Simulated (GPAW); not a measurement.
Records of electronic-structure calculations.

**Work function of 1T-TiSSe monolayer at several levels**

The cell holds 3 atoms: 1 Se, 1 Ti and 1 S. Cell: a = 3.471 Å, b = 3.471 Å, c = 18.974 Å, α = 90.0°, β = 90.0°, γ = 120.0°. Vacuum lies along c.

```xyz
3
Lattice="3.4708 0.0000 0.0000 -1.7354 3.0058 0.0000 0.0000 0.0000 18.9743" Properties=species:S:1:pos:R:3
Se    1.7354    1.0019    8.0000
Ti    0.0000    0.0000    9.6299
S     0.0000    2.0039   10.9743
```

* method: GPAW, PAW setups; slab in vacuum (and 2 further levels or steps)
* program: GPAW 26.7.0
* settings of one run: mode pw, cutoff 400 eV, PBE, k mesh (9, 9), fermi-dirac smearing, smearing width 0.05 eV, nbands 160, dipole on, probe 5.8 Å, vac 8 Å
* cost: 10 runs, 6.8 min in all on 1 thread of Intel Xeon Platinum 8559C (Emerald Rapids), shared host (the runs of this entry)
* notes: A level lies at the Fermi level, so the layer came out without a gap at this level of theory, however far the next level lies. The runs had no spin polarisation, so a magnetic state, which thin layers of d-metal atoms can have, wasn’t tested. The layer’s cell and atoms come from the relaxation; spin-orbit coupling and temperature are left out.
* work function, upper and lower face: 5.498 and 5.424 eV
* dipole along the normal: -0.00417 e Å

With plane waves and PBE the work function is 5.50 eV on the upper face and 5.42 eV on the lower. The two faces differ by 0.074 eV, the step that the slab's dipole makes (e p/(ε0 A) gives 0.072 eV), so the dipole layer is needed.

[Logs are printed without paths, hosts, clocks, repeated set-up lines and the standing remarks that a program may print on its own settings, such as how far it seeks lower states.]

[Hosts, paths, dates, database ids (printed as entryN), source tags and the programs' standing remarks are cut or masked in the printed files.]
